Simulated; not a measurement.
# Is LiRe in the Bh ordering a stable metal?, part 2 of 3

The plan: relax LiRe in the Bh ordering, check its phonons, and, if the lattice is stable, compute its Eliashberg function and ρ(T).

DFT PBEsol, scalar-relativistic, plane waves, PAW.

So far. Step 2 (Rough relaxation): The largest force is now zero by symmetry and the largest stress component 0.11 GPa. Step 3 (Relaxation): The largest force is now zero by symmetry and the largest stress component 0.040 GPa. The relaxed cell has a = 2.624, c = 4.731 Å (conventional setting).

The structure was built from a prototype and need not be the compound's stable phase.

## 4. Relaxing tightly for phonons

No force is left; the cell is relaxed once more with another smearing and tight thresholds.

Contents of input.yaml:

```yaml
crystal:
  lattice:
    - [2.6243463055, -2.5764e-06, 0.0]
    - [-1.3121709215, 2.272751857, 0.0]
    - [0.0, 0.0, 4.7307088735]
  atoms:
    - { symbol: Li, position: [0.3333333333, 0.6666666667, 0.25] }
    - { symbol: Re, position: [0.6666666667, 0.3333333333, 0.75] }
kpoints:
  mp_grid: { grid: [12, 12, 6] }
hamiltonian:
  xc: pbesol
scf:
  occupations: { method: methfessel_paxton, width: 0.2 }
output:
  forces: true
  stress: true
  eigenvalues: true
relax:
  adjacent_minimum: "off"
  f_tol: 0.001
  max_steps: 60
  cell: { stress_tol: 0.01 }
```

Launch:

```bash
$ dft run input.yaml --threads 4 --pin off --max-ram 8192MiB --backend cpu --events-out ev --progress --plain --runs-dir out
```

Numbers of over 12 decimals in the logs are rounded to 6 here.

Output:

```text
[the first part of the log is left out]
  E_xc         = -410.925359
  E_vxc        = -316.646067  (∫ρ·V_xc dr)
  E_paw        = -8551.080572  (= ΣΔE_a)
  E_vpaw       = -157.999126  (= ΣTr[D̂ρ^β])
  E_aug_tail   = -0.000067  (compensation charges beyond the density's cutoff)
  E_ewald      = -1576.696660
  E_core_change = 0.233262  (= ΣΔE_core)
  E_smearing   = -0.005742  (= −TS)
  E_closure    = -0.000000  (closes the sum)
  Σ components = -10939.532965   (vs F -10939.532965, Δ=0.00e0)
[...]
--- Stress (GPa, compression-positive) ---
        0.000145       0.000000       0.000000
        0.000000       0.000145       0.000000
        0.000000       0.000000       0.000211
  P = ⅓ Tr σ = 0.0002 GPa (0.002 kbar)
--- Band table (eV; the first three rows and the last of 76) ---
[...]
--- Relaxed structure (3 steps of the walk, 2 accepted, 1 SCFs on fresh bases) ---
[...]
cell:  # Å, volume = 28.2164 Å³
    - [2.624236, -2.576304343875351e-6, 0.0]
    - [-1.312116, 2.272656, 0.0]
    - [0.0, 0.0, 4.731137]
  atoms:
    - { symbol: Li, position: [0.333333, 0.666667, 0.25] }
    - { symbol: Re, position: [0.666667, 0.333333, 0.750000] }
```

Elapsed: 2.7 s, on 4 threads of Arm Neoverse V2, shared host; peak memory 0.34 GiB.

Little changed from the start: no atom moved by 0.005 Å and no cell edge by 0.1 %.

This step gave:

| Quantity | Value |
| --- | --- |
| pressure | 1.67e-4 GPa |

The largest force is now zero by symmetry and the largest stress component 2.1e-4 GPa, small enough for phonons.

## 5. Lattice stability: q 2×2×1, k 8×8×3

Before any scattering is computed, the phonons show whether the structure is a minimum.

Contents of input.yaml:

```yaml
crystal:
  lattice:
    - [2.6242358435, -2.5763e-06, 0.0]
    - [-1.3121156906, 2.2726561942, 0.0]
    - [0.0, 0.0, 4.7311371309]
  atoms:
    - { symbol: Li, position: [0.3333333333, 0.6666666667, 0.25] }
    - { symbol: Re, position: [0.6666666667, 0.3333333333, 0.75] }
kpoints:
  mp_grid: { grid: [8, 8, 3] }
hamiltonian:
  xc: pbesol
scf:
  occupations: { method: methfessel_paxton, width: 0.2 }
output:
  eigenvalues: true
phonons:
  method: dfpt
  qmesh: [2, 2, 1]
  temperatures: { t_max: 1000, t_step: 50 }
  qpath:
    path:
      - [[0.0, 0.0, 0.0], [0.5, 0.0, 0.0], [0.33333333, 0.33333333, 0.0], [0.0, 0.0, 0.0], [0.0, 0.0, 0.5], [0.5, 0.0, 0.5], [0.33333333, 0.33333333, 0.5], [0.0, 0.0, 0.5]]
      - [[0.5, 0.0, 0.5], [0.5, 0.0, 0.0]]
      - [[0.33333333, 0.33333333, 0.5], [0.33333333, 0.33333333, 0.0]]
    npoints: 10
```

Output:

```text
[...]
Crystal: 2 atoms, lattice volume = 28.216 Å³
Basis set: ecut = 420 eV, 561 PW (Γ), exchange–correlation on 36×36×64 points (8 copies of the dense FFT grid, shifted against one another)
Bands: 13, of which v1, the nominal top of the filled ones, is band 9 counted from 1 (8 counted from 0)
Symmetry: 12 space group operations
k-points: 20 of 192 (time reversal used)
[...]
SCF iter   1: F=—  HF=-10939.625971 eV  |F-HF|=—  |Δ(HF+E_count)|=         —  Δρ=1.14e-2  dr2=6.56e-2  ethr=1.77e-3  ⟨swp⟩=5.0  Hψ=1303  notcnv=0
[...]
SCF iter   7: F=-10939.602568 eV  HF=-10939.602568 eV  |F-HF|=3.64e-12  |Δ(HF+E_count)|=  2.91e-11  S|Δr|=    0.00e0  Δρ=1.48e-7  dr2=6.44e-12  ethr=1.00e-12  ⟨swp⟩=6.3  Hψ=1108  notcnv=0
SCF 1 converged in 7 iterations: F = -10939.602568 eV  dr2 = 6.44e-12
[...]
phonons: the bands overlap, so this run is a metal and interpolates without the dipole-dipole term. If the crystal is really an insulator or semiconductor, its LO-TO splitting is missing
NSCF: frozen V_eff on 20 k-points
[...]
DFPT response loops at q = (0, 0, 0) (fractional): preconditioner auto → Kerker (q_TF=auto, 2.531 Å⁻¹) (partly filled bands, converged f_vac=0.000); β = 1.00, the filter's whole step (`scf.mixing.beta` (0.50) is not read by the response loops under this deck's `scf.mixing.preconditioner`; to damp them name `kerker` or `kerker_dos`, under which they read `scf.mixing.beta`, and type it under 1.00, their step now; both keys bind the ground state too); Broyden in place of MSR1
[...]
SCF converged after 7 iterations
Stability not checked: this state was not tested for a lower state beside it, because cold or Methfessel-Paxton smearing, or corrected tetrahedra, fill the levels in a way that the test cannot read (fill_not_monotonic; see scf.lower_state_search)
Free energy (F): -10939.602568 eV
[...]
Internal energy: -10939.604152 eV  (E = F + TS)
E sigma→0 (E₀):  -10939.602964 eV
Entropy (-TS):   0.001584 eV (0.792 meV/atom)
Fermi energy:    13.481178 eV
[...]
--- Band table (eV; the first three rows and the last of 20) ---
  k-point 0: bands = [... 5 lower, 5.1760, 9.4066, 12.0272, 12.0272, 12.7093, 16.0076, 16.0076, 19.8748]
  k-point 1: bands = [... 5 lower, 5.2569, 9.8995, 11.4357, 12.0311, 12.0311, 15.9858, 15.9858, 21.7805]
  k-point 2: bands = [... 5 lower, 5.9340, 9.7289, 11.4634, 11.9951, 12.7100, 15.7826, 16.6146, 19.8930]
  k-point 19: bands = [... 5 lower, 9.9834, 10.2042, 11.7745, 12.2979, 13.2728, 17.2705, 19.3306, 21.5817]
--- Phonons (Γ-DFPT): 4 representative perturbations + reference (Σ response iterations 12) ---
  ASR residual: 1.200e-4 → 0.000e0 eV/Å²; symmetrization residual: 1.536e-6 eV/Å²
  ASR residual per site (eV/Å²): 5.91e-6 1.20e-4
  Γ frequencies (cm⁻¹): 0.00 0.00 0.00 178.77 178.77 439.11
--- Phonons (arbitrary-q DFPT): 2 irreducible q on the 2×2×1 mesh ---
  q = [0.0000, 0.0000, 0.0000] (star 1, of the zone-centre solve; hermiticity 6.48e-7, symmetrization 5.19e-8): -0.00 -0.00 0.00 178.77 178.77 439.11
  q = [0.0000, -0.5000, 0.0000] (star 3, 6 solved perturbations in 356 linear systems a pass and spin channel, the states on 68 of 192 k-point pairs; hermiticity 2.19e-8, symmetrization 4.70e-9): -39.25 86.33 223.06 281.41 417.82 501.89
  sum rule: each row above includes the acoustic sum rule's correction from the zone centre's row sums; it moved no ω² by more than (0.48 cm⁻¹)²
  mesh force constants: q→R imaginary residual 4.23e-18; ASR residual 1.200e-4 → 0.000e0 eV/Å²; symmetrization residual 7.105e-15 eV/Å²
  interpolated dispersion: 93 rows × 6 modes
  density of states and harmonic sums: on the 28×28×13 q-mesh, interpolated from the force constants of a 2×2×1 supercell (no non-analytic term)
  largest difference from the sums on the solved wave vectors: F 2.75e-1 eV, S 3.87e-4 and C_V 1.13e-4 eV/K
  zero-point energy: 0.088595 eV/cell   skipped modes (ω ≤ 0): 130, of them read as no rigid motion or as one in doubt: 127 (1.910e-1 modes/cell left out, lowest -39.25 cm⁻¹)   left out of the sums: 3.19e-2 of the cell's modes: C_V's classical limit lies that fraction below 3 k_B per atom; for a crystal, a wire or a layer, F and S can be off by more, and a phonons.interpolated_qmesh denser along its periods is the remedy for the sampling
```

Elapsed: 4.2 s, on 4 threads; peak memory 0.41 GiB.

This step gave:

```yaml
share_of_imaginary_modes_in_the_plain_interpolation_between_solved_wavevectors: 0.0363
highest_frequency_solved_or_plainly_interpolated: 501.9 cm⁻¹
```

Solved on the 2×2×1 mesh alone; all other wavevectors are interpolated, and an axis with one point has no dispersion of its own. Phonon branches along the path, in cm⁻¹:

| point | branch 1 | branch 2 | branch 3 | branch 4 | branch 5 | branch 6 |
| --- | --- | --- | --- | --- | --- | --- |
| Γ | 0 | 0 | 0 | 179 | 179 | 439 |
| halfway | -25 | 59 | 159 | 235 | 376 | 429 |
| M | -39 | 86 | 223 | 281 | 418 | 502 |
| halfway | 90 | 90 | 207 | 338 | 416 | 482 |
| K | 93 | 165 | 165 | 415 | 427 | 427 |
| halfway | 50 | 67 | 168 | 268 | 398 | 426 |
| Γ | 0 | 0 | 0 | 179 | 179 | 439 |
| halfway | 24 | 24 | 58 | 177 | 177 | 435 |
| A | 34 | 34 | 83 | 176 | 176 | 431 |
| halfway | 5 | 88 | 160 | 234 | 376 | 424 |
| L | -33 | 92 | 223 | 281 | 416 | 502 |
| halfway | 91 | 93 | 208 | 338 | 416 | 482 |
| H | 93 | 165 | 165 | 415 | 427 | 427 |
| halfway | 54 | 89 | 168 | 268 | 398 | 422 |
| A | 34 | 34 | 83 | 176 | 176 | 431 |
| jump to L | -33 | 92 | 223 | 281 | 416 | 502 |
| halfway | -36 | 89 | 223 | 281 | 417 | 502 |
| M | -39 | 86 | 223 | 281 | 418 | 502 |
| jump to H | 93 | 165 | 165 | 415 | 427 | 427 |
| halfway | 93 | 165 | 165 | 415 | 427 | 427 |
| K | 93 | 165 | 165 | 415 | 427 | 427 |

The phonon branches as a text plot (rows in cm⁻¹):

```
    491 |      *****                     *****           ****
    468 |           *  *                      *  *
    446 |***  *      ** *    ****       *      ** *
    423 |   *****************    ********************************
    400 |             *   *                     *   *
    378 |           *                  *      *
    355 |              *   *                     *   *
    333 |   *      *    *             *      *    *
    310 |         *      *                  *      *
    288 |  *    **          *             **          *  ****
    265 |     **          *          *  **          *
    243 |    *             * *         *             * *
    220 | * *  ****         *       * *  ****         *  ****
    198 |***  *    **  **    **    ***  *    **  **    **
    175 |*   *       **  **   ******           **  **   *    ****
    152 |            **    *           *       **    *
    130 |   *       *  *              *       *  *
    107 |  *                *        *            *   *
     85 |     ************   *    *******************************
     62 | *  *           ***     *                  *   *
     40 |* **     *       ***** * ***       *        ****
     17 |**                 * ****   **
     -5 |***                 ***       *
    -28 |   ******                      ****             ****
         Γ       M   K         Γ   A       L   H        A|L M|H K
```

Lowest modes at the softest wavevector of the mesh. The modes at q = (0.500, 0.500, 0.000) (shares of kinetic energy by element, %) (negative means imaginary):

| mode | frequency (cm⁻¹) | Li % | Re % |
| --- | --- | --- | --- |
| 1 | -39.2 | 1 | 99 |
| 2 | 86.3 | 1 | 99 |
| 3 | 223.1 | 0 | 100 |
| 4 | 281.4 | 99 | 1 |
| 5 | 417.8 | 99 | 1 |
| 6 | 501.9 | 100 | 0 |

Displacements in mode 1 (-39.2 cm⁻¹), the largest set to 1, in the home cell:
```
Li1  0.22  0.39  0.00
Re2 -0.58 -1.00  0.00
```

Displacements in mode 5 (417.8 cm⁻¹), the largest set to 1, in the home cell:
```
Li1  0.00  0.00 -1.00
Re2  0.00  0.00 -0.02
```

Among the solved wavevectors the lowest mode, translations apart, is -39.2 cm⁻¹, imaginary.

## 6. Phonons: q 3×3×2, k 9×9×6

An imaginary mode on so few k-points may come from the sampling, so the phonons are repeated with another q and k mesh.

Changes to input.yaml since step 5:

```diff
@@ -9,3 +9,3 @@
 kpoints:
-  mp_grid: { grid: [8, 8, 3] }
+  mp_grid: { grid: [9, 9, 6] }
 hamiltonian:
@@ -18,3 +18,3 @@
   method: dfpt
-  qmesh: [2, 2, 1]
+  qmesh: [3, 3, 2]
   temperatures: { t_max: 1000, t_step: 50 }
```

Output:

```text
Warning: phonons: the dynamical matrix that this run interpolates holds no multipole term above the dipole-dipole one, and a site of this crystal is no centre of inversion, so its interpolated transverse optical and acoustic branches and sound speeds can stay off near Gamma, and the density of states and the thermodynamics with them. What a run solves at a wave vector of phonons.qpoints, Gamma apart, where the deck admits one, is free of this, and under fd what a larger phonons.supercell samples
[...]
Crystal: 2 atoms, lattice volume = 28.216 Å³
Basis set: ecut = 420 eV, 561 PW (Γ), exchange–correlation on 36×36×64 points (8 copies of the dense FFT grid, shifted against one another)
Bands: 13, of which v1, the nominal top of the filled ones, is band 9 counted from 1 (8 counted from 0)
Symmetry: 12 space group operations
k-points: 48 of 486 (time reversal used)
[...]
SCF iter   1: F=—  HF=-10939.545289 eV  |F-HF|=—  |Δ(HF+E_count)|=         —  Δρ=9.44e-3  dr2=2.55e-2  ethr=1.77e-3  ⟨swp⟩=5.0  Hψ=3129  notcnv=0
[...]
SCF iter   8: F=-10939.538380 eV  HF=-10939.538380 eV  |F-HF|=5.46e-12  |Δ(HF+E_count)|=  2.73e-11  S|Δr|=    0.00e0  Δρ=5.90e-8  dr2=3.81e-13  ethr=1.00e-12  ⟨swp⟩=5.3  Hψ=2393  notcnv=0
SCF 1 converged in 8 iterations: F = -10939.538380 eV  dr2 = 3.81e-13
[...]
SCF iter   1: F=—  HF=-10939.538378 eV  |F-HF|=—  |Δ(HF+E_count)|=         —  Δρ=6.07e-7  dr2=9.24e-11  ethr=5.27e-8  ⟨swp⟩=2.9  Hψ=4744  notcnv=0
eigensolver tolerance schedule: the retry pair's looser diagonalisation over-reported the residual by 102561.19 of it (diagonalisation noise at an unbounded share of the residual, at the tolerance the schedule requests for it); recorded, not acted on — ethr = c·dr2/N_el stays at c = 1.0e-1
[...]
SCF iter   2: F=—  HF=-10939.538380 eV  |F-HF|=—  |Δ(HF+E_count)|=   1.66e-6  S|Δr|=    0.00e0  Δρ=4.90e-7  dr2=7.17e-11  ethr=1.00e-12  ⟨swp⟩=3.2  Hψ=1332  notcnv=0
[...]
SCF iter   4: F=-10939.538380 eV  HF=-10939.538380 eV  |F-HF|=1.82e-12  |Δ(HF+E_count)|=  9.09e-12  S|Δr|=    0.00e0  Δρ=1.36e-7  dr2=4.75e-12  ethr=1.00e-12  ⟨swp⟩=2.0  Hψ=1283  notcnv=0
SCF 2 converged in 4 iterations: F = -10939.538380 eV  dr2 = 4.75e-12
[...]
SCF converged after 8 iterations
[...]
Free energy (F): -10939.538380 eV
[...]
Internal energy: -10939.531637 eV  (E = F + TS)
E sigma→0 (E₀):  -10939.536694 eV
Entropy (-TS):   -0.006743 eV (-3.372 meV/atom)
Fermi energy:    13.287299 eV
Step filling:    the computed levels leave a gap of 0.0537 eV = 0.3 smearing widths at the electron count; against every level under it full and every level over it empty, smearing changes F+E_penalty+E_count by -2.548 meV and its σ→0 estimate by -0.862 meV
[...]
--- Band table (eV; the first three rows and the last of 48) ---
  k-point 0: bands = [... 5 lower, 5.2876, 9.3793, 12.1563, 12.1563, 12.6871, 16.0196, 16.0196, 19.8056]
  k-point 1: bands = [... 5 lower, 5.3177, 9.4964, 12.1576, 12.1576, 12.2732, 16.0122, 16.0122, 20.4134]
  k-point 2: bands = [... 5 lower, 5.3786, 9.8633, 11.3944, 12.1603, 12.1603, 15.9974, 15.9974, 21.7565]
  k-point 47: bands = [... 5 lower, 10.7237, 11.0425, 11.2764, 11.4494, 13.7622, 16.7565, 19.4219, 21.5253]
[...]
ASR residual: 2.548e-5 → 0.000e0 eV/Å²; symmetrization residual: 1.016e-6 eV/Å²
  ASR residual per site (eV/Å²): 2.24e-5 2.55e-5
  Γ frequencies (cm⁻¹): 0.00 0.00 0.00 180.57 180.57 444.40
--- Phonons (arbitrary-q DFPT): 6 irreducible q on the 3×3×2 mesh ---
[...]
interpolated dispersion: 93 rows × 6 modes
[...]
```

The job ended after 36 s (4 threads; peak memory 0.62 GiB; 2.2 min of CPU time).

Numbers from this step:

- zero point energy: 0.09123 eV/cell
- share of imaginary modes in the plain interpolation between solved wavevectors: 0.0016
- highest frequency, solved or plainly interpolated: 492.8 cm⁻¹
- Debye temperature (second moment): 531 K

Solved on the 3×3×2 mesh alone; all other wavevectors are interpolated. Phonon branches along the path, in cm⁻¹:

| point | branch 1 | branch 2 | branch 3 | branch 4 | branch 5 | branch 6 |
| --- | --- | --- | --- | --- | --- | --- |
| Γ | 0 | 0 | 0 | 181 | 181 | 444 |
| halfway | 35 | 38 | 162 | 235 | 370 | 433 |
| M | 69 | 92 | 233 | 280 | 420 | 493 |
| halfway | 109 | 126 | 222 | 334 | 419 | 474 |
| K | 124 | 186 | 193 | 410 | 418 | 431 |
| halfway | 53 | 76 | 173 | 266 | 392 | 430 |
| Γ | 0 | 0 | 0 | 181 | 181 | 444 |
| halfway | 25 | 25 | 70 | 176 | 176 | 450 |
| A | 37 | 37 | 98 | 170 | 170 | 455 |
| halfway | 53 | 90 | 162 | 226 | 355 | 445 |
| L | 82 | 100 | 232 | 274 | 435 | 474 |
| halfway | 104 | 132 | 222 | 326 | 434 | 460 |
| H | 111 | 188 | 195 | 386 | 432 | 433 |
| halfway | 82 | 89 | 174 | 258 | 376 | 443 |
| A | 37 | 37 | 98 | 170 | 170 | 455 |
| jump to L | 82 | 100 | 232 | 274 | 435 | 474 |
| halfway | 76 | 96 | 232 | 277 | 428 | 484 |
| M | 69 | 92 | 233 | 280 | 420 | 493 |
| jump to H | 111 | 188 | 195 | 386 | 432 | 433 |
| halfway | 118 | 187 | 194 | 398 | 425 | 431 |
| K | 124 | 186 | 193 | 410 | 418 | 431 |

The phonon branches as a text plot (rows in cm⁻¹):

```
    482 |      *****                       *             ****
    461 |           *  *         *****   ** **         **
    440 |**** *      ** * *******     *****************  **  ****
    419 |    *************              *          *       ** ***
    398 |            **   *                                  ***
    376 |           *                          **   *
    355 |              *   *           *      *  *
    334 |          *    *                    *       *
    313 |   *                         *           *
    292 |        **      *  *               *      *  *
    271 |  *  ***         *          *   ***             ****
    249 |    *               *          *           *
    228 | * *  *****       *           * *****       * * ****
    207 |  *  *     *****   * *     * * *     *****   *
    186 |**  *       *   *   ****  ***         *   *   **    ****
    165 |           * *   *      ***   *      * *   *   *
    143 |   *          *   *          *          *   *
    122 |          **** *   *                *    *   *       ***
    101 |  *     ***   ***        ***** ************  ********
     80 | *    ***       **  *   *  *  *****        ** * ****
     59 |    ****         **       *   *             *  *
     38 |*  **             ** * *******               ***
     16 |****                ****
     -5 |***                ****
         Γ       M   K         Γ   A       L   H        A|L M|H K
```

Lowest modes at the softest wavevector of the mesh. Modes at q = (0.000, 0.000, 0.500), with each element's share of the kinetic energy:

| mode | frequency (cm⁻¹) | Li % | Re % |
| --- | --- | --- | --- |
| 1 | 36.9 | 0 | 100 |
| 2 | 36.9 | 0 | 100 |
| 3 | 98.5 | 0 | 100 |
| 4 | 170.0 | 100 | 0 |
| 5 | 170.0 | 100 | 0 |
| 6 | 454.8 | 100 | 0 |

Displacements in mode 2 (36.9 cm⁻¹), the largest set to 1, in the home cell (x, y, z of the real part, then of the imaginary part):
```
Li1  0.00  0.00  0.00  0.00  0.00  0.00
Re2  0.40 -0.99  0.00 -0.27 -0.11  0.00
```

Displacements in mode 4 (170.0 cm⁻¹), the largest set to 1, in the home cell:
```
Li1 0.00 1.00 0.00
Re2 0.00 0.00 0.00
```

Phonopy on the run's constants, 21x21x13 mesh, Gaussian sigma 3.9 cm⁻¹. Table of modes by wavenumber; read off at these points; values in 1/cm⁻¹/cell:

| wavenumber (cm⁻¹) | Li | Re |
| --- | --- | --- |
| -20.0 | 5.9e-6 | 2.3e-4 |
| -10.0 | 2.0e-5 | 6.3e-4 |
| 0.0 | 1.0e-5 | 1.6e-4 |
| 10.0 | 3.8e-5 | 0.00113 |
| 20.0 | 1.2e-4 | 0.00450 |
| 30.0 | 1.1e-4 | 0.00648 |
| 40.0 | 1.5e-4 | 0.0116 |
| 50.0 | 1.2e-4 | 0.0109 |
| 60.0 | 1.7e-4 | 0.0150 |
| 70.0 | 1.8e-4 | 0.0185 |
| 80.0 | 1.9e-4 | 0.0238 |
| 90.0 | 2.6e-4 | 0.0364 |
| 93.8 | 2.5e-4 | 0.0377 |
| 100.0 | 2.2e-4 | 0.0309 |
| 110.0 | 1.2e-4 | 0.0196 |
| 120.0 | 3.0e-5 | 0.0111 |
| 130.0 | 1.0e-5 | 0.00677 |
| 140.0 | 2.0e-5 | 0.00799 |
| 150.0 | 1.0e-5 | 0.00506 |
| 160.0 | 2.8e-5 | 0.00824 |
| 170.0 | 6.5e-4 | 0.00606 |
| 180.0 | 0.00297 | 0.00666 |
| 190.0 | 0.00418 | 0.00777 |
| 200.0 | 0.00375 | 0.0119 |
| 210.0 | 0.00497 | 0.0204 |
| 220.0 | 0.00550 | 0.0161 |
| 230.0 | 0.00376 | 0.0105 |
| 240.0 | 0.00739 | 4.4e-4 |
| 250.0 | 0.00624 | 5.0e-5 |
| 260.0 | 0.00810 | 7.0e-5 |
| 270.0 | 0.00879 | 6.0e-5 |
| 280.0 | 0.0125 | 8.0e-5 |
| 290.0 | 0.00853 | 5.4e-5 |
| 300.0 | 0.00664 | 4.5e-5 |
| 310.0 | 0.00634 | 4.0e-5 |
| 320.0 | 0.00652 | 3.6e-5 |
| 330.0 | 0.00536 | 3.0e-5 |
| 340.0 | 0.00529 | 3.0e-5 |
| 350.0 | 0.00475 | 2.0e-5 |
| 360.0 | 0.00515 | 2.0e-5 |
| 370.0 | 0.00437 | 1.0e-5 |
| 380.0 | 0.00438 | 1.0e-5 |
| 390.0 | 0.00471 | 1.0e-5 |
| 400.0 | 0.00342 | 0 |
| 410.0 | 0.00405 | 7.9e-6 |
| 420.0 | 0.0235 | 1.5e-4 |
| 430.0 | 0.0452 | 4.1e-4 |
| 434.5 | 0.0498 | 4.4e-4 |
| 440.0 | 0.0413 | 3.7e-4 |
| 450.0 | 0.0231 | 1.0e-4 |
| 460.0 | 0.0109 | 1.0e-5 |
| 470.0 | 0.00868 | 1.0e-5 |
| 480.0 | 0.00535 | 0 |
| 490.0 | 0.00192 | 0 |
| 500.0 | 5.0e-5 | 0 |
| 510.0 | 0 | 0 |

No LO-TO term; unit eigenvectors of the mass-weighted matrix. Modes at Γ, with each element's share of the kinetic energy:

| mode | frequency (cm⁻¹) | symmetry | Li % | Re % |
| --- | --- | --- | --- | --- |
| 1 | 0.0 | unnamed | 4 | 96 |
| 2 | 0.0 | unnamed | 4 | 96 |
| 3 | 0.0 | unnamed | 4 | 96 |
| 4 | 180.6 | E' | 96 | 4 |
| 5 | 180.6 | E' | 96 | 4 |
| 6 | 444.4 | A2'' | 96 | 4 |

Displacements in mode 4 (180.6 cm⁻¹), the largest set to 1:
```
Li1  0.00  1.00  0.00
Re2  0.00 -0.04  0.00
```

Displacements in mode 6 (444.4 cm⁻¹), the largest set to 1:
```
Li1  0.00  0.00  1.00
Re2  0.00  0.00 -0.04
```

Among the solved wavevectors the lowest mode, translations apart, is 36.9 cm⁻¹, so these are real on this k mesh. This mesh lacks the wavevector at which the coarser one was unstable.

[end of part 2 of 3]

[Logs are printed without paths, hosts, clocks, repeated set-up lines and the standing remarks that a program may print on its own settings, such as how far it seeks lower states.]

[Hosts, paths, dates, database ids (printed as entryN), source tags and the programs' standing remarks are cut or masked in the printed files.]
